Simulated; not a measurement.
# Metal on semiconductor: SiC/ZrB2, part 2 of 2

Aim: where the metal's Fermi level sits in the semiconductor's gap in SiC/ZrB2, and what the stack passes. The semiconductor is SiC zinc blende(111), undoped, with its far face capped by hydrogen, and the metal is ZrB2 AlB2(0001), in direct contact. After relaxation the nearest pair at the metal is B–Si at 2.66 Å, at a slant, too long for a bond. The common net has a side of 3.097 Å, which strains the semiconductor by +0.0 % and the metal by -2.6 %, against typed lattice constants near PBE's. The first steps treat the bulk crystals alone.

PBE DFT, plane waves, PAW files (the session's first sound run).

So far. Step 4 (Relaxation): The largest force component on a free atom ends at 0.0049 eV/Å. The work functions of the outer faces are 2.93 and 6.03 eV. Step 5 (The contact's transmission, atomic planes in the …): The semiconductor's channels close between -1.10 and +0.30 eV. In the worse lead the potential repeats within 54 meV, which the program flags as too much for a lead, so the metal lead, which has this step, is on the short side.

## Step 6: T(E) from the semiconductor into the metal, atomic planes in the barrier 10, gap between the electrodes 14.75 Å

System of this step: SiC/ZrB2. The cell holds 54 atoms: 15 C, 15 Si, 16 B, 7 Zr and 1 H. Its edges and angles: a = 3.097 Å, b = 3.097 Å, c = 92.360 Å, α = 90.0°, β = 90.0°, γ = 120.0°. Regions: left electrode, 20 atoms (10 C and 10 Si); barrier, 10 atoms (5 C and 5 Si); right electrode, 23 atoms (16 B and 7 Zr). Vacuum lies along c.

More semiconductor under the metal, by copies of a relaxed pair of planes.

File input.yaml:

```yaml
crystal:
  lattice:
    - [3.097, 0.0, 0.0]
    - [-1.5485, 2.6820806755, 0.0]
    - [0.0, 0.0, 92.360468052]
  atoms:
    - { symbol: C, position: [0.66666667, 0.33333333, 0.1634898601] }
    - { symbol: Si, position: [0.0, 0.0, 0.1703337983] }
    - { symbol: C, position: [0.0, 0.0, 0.1908681582] }
    - { symbol: Si, position: [0.33333333, 0.66666667, 0.1977120964] }
    - { symbol: C, position: [0.33333333, 0.66666667, 0.2182464564] }
    - { symbol: Si, position: [0.66666667, 0.33333333, 0.2250903946] }
    - { symbol: C, position: [0.66666667, 0.33333333, 0.2456247545] }
    - { symbol: Si, position: [0.0, 0.0, 0.2524686927] }
[... 42 atom lines left out ...]
    - { symbol: Zr, position: [0.66666667, 0.33333333, 0.8289884298] }
    - { symbol: B, position: [0.0, 0.0, 0.8484199973] }
    - { symbol: B, position: [0.33333333, 0.66666667, 0.8484199973] }
    - { symbol: H, position: [0.66666667, 0.33333333, 0.1515800027] }
kpoints:
  mp_grid: { grid: [12, 12, 1] }
scf:
  occupations: { method: fermi_dirac, width: 0.1 }
  max_iter: 150
hamiltonian:
  xc: pbe
efield:
  axis: 3
  dipole_correction: true
output:
  transmission:
    kmesh: [18, 18]
    e_range: [-2.5, 2.5]
    de: 0.05
    leads: [[8, 10], [41, 44]]
  dos: { projected: true, e_range: [-6, 5], de: 0.05 }
  write_potential: true
  write_density: true
  volumetric_format: npy
```

Launch:

```
dft run input.yaml --threads 4 --pin off --max-ram 12288MiB --backend cpu --events-out ev --progress --plain --runs-dir out
```

It took 6.4 min on 4 threads of Arm Neoverse V1, shared host; peak memory 4.7 GiB.

This step gave:

```
free energy                      : -45122.1820 eV
Fermi energy                     : 7.475 eV
potential step in the lower lead : 9 meV
work function, upper face        : 6.166 eV
work function, lower face        : 3.109 eV
dipole moment                    : -0.1404 e·Å
dipole field                     : -0.03311 V/Å
```

One spin. The transmission, zone mean by energy, zero at the Fermi level:

| energy (eV) | transmission, zone mean |
| --- | --- |
| -2.400 | 0.148 |
| -2.300 | 0.164 |
| -2.200 | 0.130 |
| -2.000 | 0.163 |
| -1.800 | 0.205 |
| -1.600 | 0.142 |
| -1.400 | 0.105 |
| -1.200 | 0.0323 |
| -1.000 | 0 |
| -0.800 | 0 |
| -0.600 | 0 |
| -0.400 | 0 |
| -0.200 | 0 |
| 0.000 | 0 |
| 0.200 | 0 |
| 0.400 | 0 |
| 0.600 | 0 |
| 0.800 | 0 |
| 1.000 | 0.00385 |
| 1.200 | 0.00723 |
| 1.400 | 0.0159 |
| 1.600 | 0.0257 |
| 1.800 | 0.0511 |
| 2.000 | 0.117 |
| 2.200 | 0.174 |
| 2.400 | 0.187 |
| 2.450 | 0.189 |

One spin. Open channels, zone mean against energy, zero at the Fermi level:

| energy (eV) | lower lead | upper lead |
| --- | --- | --- |
| -2.50 | 1.37 | 0.543 |
| -2.35 | 1.32 | 0.846 |
| -2.25 | 1.17 | 1 |
| -2.10 | 0.972 | 1.04 |
| -1.95 | 0.75 | 0.833 |
| -1.80 | 0.620 | 0.796 |
| -1.70 | 0.472 | 0.769 |
| -1.55 | 0.398 | 0.731 |
| -1.40 | 0.287 | 0.824 |
| -1.30 | 0.157 | 0.676 |
| -1.15 | 0.0648 | 0.602 |
| -1.00 | 0 | 0.472 |
| -0.90 | 0 | 0.528 |
| -0.75 | 0 | 0.546 |
| -0.60 | 0 | 0.318 |
| -0.45 | 0 | 0.225 |
| -0.35 | 0 | 0.225 |
| -0.20 | 0 | 0.299 |
| -0.05 | 0 | 0.225 |
| 0.00 | 0 | 0.207 |
| 0.05 | 0 | 0.207 |
| 0.20 | 0 | 0.410 |
| 0.35 | 0.00926 | 0.522 |
| 0.45 | 0.0278 | 0.559 |
| 0.60 | 0.0648 | 0.707 |
| 0.75 | 0.120 | 0.799 |
| 0.90 | 0.139 | 0.769 |
| 1.00 | 0.176 | 0.886 |
| 1.15 | 0.176 | 1.09 |
| 1.30 | 0.213 | 1.13 |
| 1.40 | 0.306 | 1.25 |
| 1.55 | 0.306 | 1.40 |
| 1.70 | 0.343 | 1.45 |
| 1.80 | 0.361 | 1.64 |
| 1.95 | 0.472 | 1.60 |
| 2.10 | 0.528 | 1.60 |
| 2.25 | 0.602 | 1.67 |
| 2.35 | 0.602 | 1.65 |
| 2.50 | 0.639 | 1.64 |

Projected DOS an atom over height of the atomic layer and energy from the Fermi level. Layers: H C Si C Si C Si C Si C Si C Si C Si C Si C Si C Si C Si C Si C Si C Si C Si B2 Zr B2 Zr B2 Zr B2 Zr B2 Zr B2 Zr B2 Zr B2; projections on atoms miss part of the total, and the computed bands can run out at the top of the range; a column is the mean of 3 neighbouring layers, the last of those left over.

Ten even steps from '_' (0.00 states/eV) to '@' (1.04 states/eV), each cell a mean:
```
::::--::--::--::----++++@@**@@..
::::--::--::--::::::====##++##..
::----------------::==++##==%%::
............::......==--**--**..
....................==--**==**..
____................++--++--++..
____________________::--++--==..
____________________::::==----__
____________________++..::....__
____________________::______::::
____________________..__..__--%%
____________________::..::..::--
__..__..__..______::==::--::--++
..::::--::--::--::------++--==..
::++--++--++--++--==--++**++%%++
--**==++==++==++==++--==++==++--
--**==++==++==++==++--********--
--**==++==++==++==++--++++++==::
::++==++==++==++==++--==--==--..
--==--==--==--==--==----------::
------------------==::::::::::::
==------------------::::::::::::
```
Columns: height of the atomic layer (Å) from 14.9 to 78.4 (not evenly spaced); rows upwards: energy from the Fermi level (eV) from -6 to 5.

The semiconductor's channels close between -1.15 and +0.30 eV. In the worse lead the potential repeats within 54 meV, which the program flags as too much for a lead, so the metal lead, which has this step, is on the short side.

## Step 7: The contact's transmission, atomic planes in the barrier 14, gap between the electrodes 19.82 Å

System of this step: SiC/ZrB2. The cell holds 58 atoms: 17 C, 17 Si, 16 B, 7 Zr and 1 H. Cell: a = 3.097 Å, b = 3.097 Å, c = 97.433 Å, α = 90.0°, β = 90.0°, γ = 120.0°. Regions: left electrode, 20 atoms (10 C and 10 Si); barrier, 14 atoms (7 C and 7 Si); right electrode, 23 atoms (16 B and 7 Zr). Vacuum lies along c.

File input.yaml:

```yaml
crystal:
  lattice:
    - [3.097, 0.0, 0.0]
    - [-1.5485, 2.6820806755, 0.0]
    - [0.0, 0.0, 97.4331014427]
  atoms:
    - { symbol: C, position: [0.66666667, 0.33333333, 0.1549781314] }
    - { symbol: Si, position: [0.0, 0.0, 0.1614657555] }
    - { symbol: C, position: [0.0, 0.0, 0.1809310406] }
    - { symbol: Si, position: [0.33333333, 0.66666667, 0.1874186647] }
    - { symbol: C, position: [0.33333333, 0.66666667, 0.2068839497] }
    - { symbol: Si, position: [0.66666667, 0.33333333, 0.2133715738] }
    - { symbol: C, position: [0.66666667, 0.33333333, 0.2328368589] }
    - { symbol: Si, position: [0.0, 0.0, 0.239324483] }
[... 46 atom lines left out ...]
    - { symbol: Zr, position: [0.33333333, 0.66666667, 0.8378917592] }
    - { symbol: B, position: [0.66666667, 0.33333333, 0.8563116662] }
    - { symbol: B, position: [0.0, 0.0, 0.8563116662] }
    - { symbol: H, position: [0.66666667, 0.33333333, 0.1436883338] }
kpoints:
  mp_grid: { grid: [12, 12, 1] }
scf:
  occupations: { method: fermi_dirac, width: 0.1 }
  max_iter: 150
hamiltonian:
  xc: pbe
efield:
  axis: 3
  dipole_correction: true
output:
  transmission:
    kmesh: [18, 18]
    e_range: [-2.5, 2.5]
    de: 0.05
    leads: [[8, 10], [45, 48]]
  dos: { projected: true, e_range: [-6, 5], de: 0.05 }
  write_potential: true
  write_density: true
  volumetric_format: npy
```

The job ended after 8.2 min (4 threads; peak memory 5.2 GiB; 32 min of CPU time).

The semiconductor's channels close between -1.15 and +0.25 eV. In the worse lead the potential repeats within 54 meV, which the program flags as too much for a lead, so the metal lead, which has this step, is on the short side.

## Step 8: Side by side

Times are for 4 threads of Arm Neoverse V1, shared host. The series side by side:

| no. | gap between the electrodes (Å) | potential step in the lower lead (meV) | time | memory (GiB) |
| --- | --- | --- | --- | --- |
| 1 | 9.67 | 4.4 | 5.4 min | 4.1 |
| 2 | 14.75 | 9 | 6.4 min | 4.7 |
| 3 | 19.82 | 13.8 | 8.2 min | 5.2 |

The runs together. The transmission, zone mean by energy, zero at the Fermi level:

| energy (eV) | 9.67 | 14.75 | 19.82 |
| --- | --- | --- | --- |
| -2.50 | 0.164 | 0.166 | 0.170 |
| -2.35 | 0.155 | 0.146 | 0.153 |
| -2.30 | 0.173 | 0.164 | 0.161 |
| -2.25 | 0.165 | 0.147 | 0.149 |
| -2.10 | 0.137 | 0.135 | 0.134 |
| -1.95 | 0.156 | 0.159 | 0.162 |
| -1.80 | 0.205 | 0.205 | 0.190 |
| -1.70 | 0.178 | 0.169 | 0.169 |
| -1.55 | 0.128 | 0.130 | 0.133 |
| -1.40 | 0.109 | 0.105 | 0.107 |
| -1.30 | 0.0786 | 0.0662 | 0.0718 |
| -1.15 | 0.0230 | 0.0106 | 7.4e-4 |
| -1.00 | 0 | 0 | 0 |
| -0.90 | 0 | 0 | 0 |
| -0.75 | 0 | 0 | 0 |
| -0.60 | 0 | 0 | 0 |
| -0.45 | 0 | 0 | 0 |
| -0.35 | 0 | 0 | 0 |
| -0.20 | 0 | 0 | 0 |
| -0.05 | 0 | 0 | 0 |
| 0.00 | 0 | 0 | 0 |
| 0.05 | 0 | 0 | 0 |
| 0.20 | 0 | 0 | 0 |
| 0.35 | 0 | 0 | 0 |
| 0.45 | 0 | 0 | 0 |
| 0.60 | 0 | 0 | 0 |
| 0.75 | 0 | 0 | 0 |
| 0.90 | 0 | 0.00129 | 0.00138 |
| 1.00 | 0.00185 | 0.00385 | 0.00406 |
| 1.15 | 0.00659 | 0.00676 | 0.00573 |
| 1.30 | 0.00861 | 0.00807 | 0.00732 |
| 1.40 | 0.0134 | 0.0159 | 0.0154 |
| 1.55 | 0.0210 | 0.0205 | 0.0210 |
| 1.70 | 0.0322 | 0.0319 | 0.0305 |
| 1.80 | 0.0524 | 0.0511 | 0.0505 |
| 1.95 | 0.0996 | 0.100 | 0.0953 |
| 2.10 | 0.162 | 0.159 | 0.155 |
| 2.25 | 0.184 | 0.184 | 0.183 |
| 2.30 | 0.190 | 0.189 | 0.187 |
| 2.35 | 0.188 | 0.187 | 0.185 |
| 2.50 | 0.168 | 0.169 | 0.169 |

## Step 9: The first cell with another functional, cutoff 500 eV

This step: r2SCAN DFT, plane waves, PAW files; ballistic transmission by layer matching between semi-infinite leads.

System of this step: SiC/ZrB2. The cell holds 50 atoms: 13 C, 13 Si, 16 B, 7 Zr and 1 H. Cell: a = 3.097 Å, b = 3.097 Å, c = 87.288 Å, α = 90.0°, β = 90.0°, γ = 120.0°. Regions: left electrode, 20 atoms (10 C and 10 Si); barrier, 6 atoms (3 C and 3 Si); right electrode, 23 atoms (16 B and 7 Zr). Vacuum lies along c.

r2SCAN opens the gap somewhat, so the first cell is run again with it to see how the barriers share the change.

File input.yaml:

```yaml
crystal:
  lattice:
    - [3.097, 0.0, 0.0]
    - [-1.5485, 2.6820806755, 0.0]
    - [0.0, 0.0, 87.2878346613]
  atoms:
    - { symbol: C, position: [0.66666667, 0.33333333, 0.1729908877] }
    - { symbol: Si, position: [0.0, 0.0, 0.1802325536] }
    - { symbol: C, position: [0.0, 0.0, 0.2019602445] }
    - { symbol: Si, position: [0.33333333, 0.66666667, 0.2092019104] }
    - { symbol: C, position: [0.33333333, 0.66666667, 0.2309296014] }
    - { symbol: Si, position: [0.66666667, 0.33333333, 0.2381712672] }
    - { symbol: C, position: [0.66666667, 0.33333333, 0.2598989582] }
    - { symbol: Si, position: [0.0, 0.0, 0.2671406241] }
[... 38 atom lines left out ...]
    - { symbol: Zr, position: [0.0, 0.0, 0.8190502865] }
    - { symbol: B, position: [0.33333333, 0.66666667, 0.8396110975] }
    - { symbol: B, position: [0.66666667, 0.33333333, 0.8396110975] }
    - { symbol: H, position: [0.66666667, 0.33333333, 0.1603889025] }
kpoints:
  mp_grid: { grid: [12, 12, 1] }
scf:
  occupations: { method: fermi_dirac, width: 0.1 }
  max_iter: 150
hamiltonian:
  xc: r2scan
efield:
  axis: 3
  dipole_correction: true
output:
  transmission:
    kmesh: [18, 18]
    e_range: [-2.5, 2.5]
    de: 0.05
    leads: [[8, 10], [37, 40]]
  dos: { projected: true, e_range: [-6, 5], de: 0.05 }
  write_potential: true
  write_density: true
  volumetric_format: npy
```

The job ended after 12 min (4 threads; peak memory 6.2 GiB).

This step gave:

* free energy: -43491.3696 eV
* Fermi energy: 7.343 eV
* potential step in the lower lead: 1 meV
* potential step in the upper lead: 59.2 meV
* work function, upper face: 6.305 eV
* work function, lower face: 3.095 eV
* dipole moment: -0.1474 e·Å
* dipole field: -0.03678 V/Å

One spin. Transmission, zone mean against energy, zero at the Fermi level:

| energy (eV) | transmission, zone mean |
| --- | --- |
| -2.400 | 0.101 |
| -2.200 | 0.134 |
| -2.000 | 0.152 |
| -1.950 | 0.156 |
| -1.800 | 0.134 |
| -1.600 | 0.0970 |
| -1.400 | 0.0235 |
| -1.200 | 0 |
| -1.000 | 0 |
| -0.800 | 0 |
| -0.600 | 0 |
| -0.400 | 0 |
| -0.200 | 0 |
| 0.000 | 0 |
| 0.200 | 0 |
| 0.400 | 0 |
| 0.600 | 0 |
| 0.800 | 0 |
| 1.000 | 0 |
| 1.200 | 0.00400 |
| 1.400 | 0.00848 |
| 1.600 | 0.0168 |
| 1.800 | 0.0292 |
| 2.000 | 0.0574 |
| 2.200 | 0.123 |
| 2.400 | 0.171 |

One spin. Table of open channels, zone mean by energy, zero at the Fermi level:

| energy (eV) | lower lead | upper lead |
| --- | --- | --- |
| -2.400 | 1.08 | 0.944 |
| -2.200 | 0.769 | 0.926 |
| -2.000 | 0.620 | 0.731 |
| -1.800 | 0.435 | 0.75 |
| -1.600 | 0.287 | 0.769 |
| -1.400 | 0.120 | 0.676 |
| -1.200 | 0 | 0.565 |
| -1.000 | 0 | 0.509 |
| -0.800 | 0 | 0.546 |
| -0.600 | 0 | 0.373 |
| -0.400 | 0 | 0.225 |
| -0.200 | 0 | 0.299 |
| 0.000 | 0 | 0.207 |
| 0.200 | 0 | 0.410 |
| 0.400 | 0 | 0.522 |
| 0.600 | 0.0278 | 0.633 |
| 0.800 | 0.0648 | 0.762 |
| 1.000 | 0.120 | 0.849 |
| 1.200 | 0.176 | 1.05 |
| 1.400 | 0.213 | 1.22 |
| 1.600 | 0.306 | 1.38 |
| 1.800 | 0.343 | 1.56 |
| 2.000 | 0.361 | 1.65 |
| 2.200 | 0.472 | 1.64 |
| 2.400 | 0.528 | 1.66 |

Projected DOS an atom over height of the atomic layer and energy from the Fermi level. Layers: H C Si C Si C Si C Si C Si C Si C Si C Si C Si C Si C Si C Si C Si B2 Zr B2 Zr B2 Zr B2 Zr B2 Zr B2 Zr B2 Zr B2; projections on atoms miss part of the total, and the computed bands can run out at the top of the range; a column is the mean of 3 neighbouring layers, the last of those left over.

Ten even steps from '_' (0.00 states/eV) to '@' (1.01 states/eV), each cell a mean:
```
::::--::--::--::::++@@**@@++
::::--::--::--::::==##==##==
..::::::::::::::::==**==**==
..................--**--**--
__..............::==**--**--
________________..--==--++--
________________..::++--++::
________________..::==----..
________________::::::......
________________....____..::
__________________....__..++
__________________::::....::
________________..----..----
..::..::..::..::::--==--==::
::==::==::==::==::==**==****
--**==++==++==++--==++==++++
--++--++==++==++--==++++++==
--**==++==++==**--==**++**==
--**==++==++==++==========::
::++==++==++==++----------::
--==--==--==--==----::--::::
--------::--::----::::::::::
```
Columns: height of the atomic layer (Å) from 14.9 to 71.5 (not evenly spaced); rows upwards: energy from the Fermi level (eV) from -6 to 5.

The semiconductor's channels close between -1.30 and +0.45 eV. In the worse lead the potential repeats within 59 meV, which the program flags as too much for a lead, so the metal lead, which has this step, is on the short side.

## Step 10: The same cell, other settings

This step: PBE DFT, plane waves, PAW files; ballistic transmission by layer matching between semi-infinite leads; changed: output.transmission.bias = [0.5].

The setting was drawn as a possible misstep, on purpose. Where the input is shown as a difference, that is against the step before, not the twin.

Edit input.yaml of step 9 so:

```diff
@@ -62,3 +62,3 @@
 hamiltonian:
-  xc: r2scan
+  xc: pbe
 efield:
@@ -72,2 +72,3 @@
     leads: [[8, 10], [37, 40]]
+    bias: [0.5]
   dos: { projected: true, e_range: [-6, 5], de: 0.05 }
```

The job ended after 0.02 s (4 threads; peak memory 0.022 GiB).

The program refused the input before any cycle.

The program's message: “Error: YAML parse error: error: line 73 column 5: unknown field `bias`, expected one of leads, temperature, e_range, de, kmesh, mesh_tolerance, kpoints, reduced_basis”

The change that led to it: output.transmission.bias = [0.5].

## Step 11: What came out

- valence edge of the semiconductor lead against the Fermi level, 6 planes: -1.10 eV
- conduction edge of the semiconductor lead against the Fermi level, 6 planes: +0.30 eV
- valence edge of the semiconductor lead against the Fermi level, 10 planes: -1.15 eV
- conduction edge of the semiconductor lead against the Fermi level, 10 planes: +0.30 eV
- valence edge of the semiconductor lead against the Fermi level, 14 planes: -1.15 eV
- conduction edge of the semiconductor lead against the Fermi level, 14 planes: +0.25 eV
- valence edge of the semiconductor lead against the Fermi level, r2SCAN: -1.30 eV
- conduction edge of the semiconductor lead against the Fermi level, r2SCAN: +0.45 eV

**Reading.** The metal's Fermi level lies in the gap of the semiconductor, 0.30 eV under the first conduction channel and 1.10 eV over the last valence one, as read in the lead, away from the contact; bands can bend on the way there. The edges are read from the typed mesh and energy grid, to 0.05 eV at best. Adding 8 atomic planes to the layer under the metal moves the conduction edge by -0.05 eV, about one grid step or less. r2SCAN moves the edges to -1.30 and +0.45 eV, 1.75 eV apart on the grid against 1.40 eV. The semiconductor is undoped and only a few nanometres thick, with its far face capped by hydrogen. A semilocal functional narrows gaps, and the two barriers add up to the gap, so their sum is too small. No spin-orbit coupling, phonons, disorder or image charges enter; the interfaces are ordered, one cell wide and lattice-matched by strain. Semilocal gaps are too small, which can bring a band edge of the barrier nearer to the Fermi level than it is.

[Logs are printed without paths, hosts, clocks, repeated set-up lines and the standing remarks that a program may print on its own settings, such as how far it seeks lower states.]

[Hosts, paths, dates, database ids (printed as entryN), source tags and the programs' standing remarks are cut or masked in the printed files.]
